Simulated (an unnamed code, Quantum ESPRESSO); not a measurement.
# InP [001], zinc blende: pulling along c

The c axis is held at a set length while the cell relaxes sideways. How do the lateral strain and the stress follow? The strained cell has c along the load; unstrained it is a = 4.1585 Å, b = 4.1585 Å, c = 5.8811 Å, α = 90.00°, β = 90.00°, γ = 90.00°, with 4 atoms.

Calculated with Quantum ESPRESSO 7.5, PBEsol, PseudoDojo 0.4.1 norm-conserving potentials, cutoff 1170 eV, Fermi–Dirac smearing 0.02 eV, k-mesh 7×7×5, no spin polarisation, no spin-orbit coupling.

Relaxed positions at 0 %:

```csv
atom,x,y,z
In,0.0000,0.0000,0.0000
In,0.5000,0.5000,0.5000
P,0.5000,0.0000,0.7500
P,0.0000,0.5000,0.2500
```

| ε_c (%) | a (Å) | c (Å) | ε_a (%) | σ (GPa, tension positive) |
| --- | --- | --- | --- | --- |
| −3 | 4.2050 | 5.7046 | 1.117 | −1.55 |
| −2 | 4.1892 | 5.7634 | 0.738 | −1.05 |
| 0 | 4.1585 | 5.8811 | 0.000 | 0.02 |
| 1 | 4.1447 | 5.9399 | −0.334 | 0.63 |
| 2 | 4.1300 | 5.9987 | −0.687 | 1.23 |
| 3 | 4.1160 | 6.0575 | −1.023 | 1.86 |

**Question.** Fit both responses and give the free strain and the stress at −1 %, a row left out above.

Least squares with y = y0 + y1 ε + y2 ε² (ε in %) gives ε_a = 0.008 + (−0.3562) ε + (0.0044) ε² and σ = 0.03 + (0.569) ε + (0.014) ε² GPa. The linear terms put the ratio of free to applied strain at −0.356 and the Young modulus at 57 GPa.

At −1 % the free strain comes out as 0.369 %. The run itself gives 0.369 %, so the estimate misses by 0.000 %; the fitted rows themselves lie up to 0.010 % off the law.

The stress comes out as −0.52 GPa. The run itself gives −0.52 GPa, so the estimate misses by 0.00 GPa, a rounding's worth.

Along a cube axis ν = C12/(C11 + C12) and Y = (C11 − C12)(C11 + 2C12)/(C11 + C12), so C11 = Y(1 − ν)/[(1 + ν)(1 − 2ν)] = 94 GPa and C12 = 52 GPa.

The same fit over all rows at other levels or in other programs gives the strain ratio = −0.358 with PBEsol (unnamed code) and −0.353 with PBEsol (Quantum ESPRESSO, GBRV).

Measured cost of this study's runs, whether or not they are used above (PBEsol, InP), on shared hosts:

| program | run | atoms | k-mesh | cutoff | hardware | runs | wall time |
| --- | --- | --- | --- | --- | --- | --- | --- |
| unnamed code | cell relaxation | 2 | 8×8×8 | 600 eV | 4 threads of Arm Neoverse V1 | 1 | 4.1 s |
| unnamed code | cell relaxation and bands | 4 | 7×7×5 | 600 eV | 4 threads of Arm Neoverse V1 | 7 | 14 to 21 s each |

[Logs are printed without paths, hosts, clocks, repeated set-up lines and the standing remarks that a program may print on its own settings, such as how far it seeks lower states.]
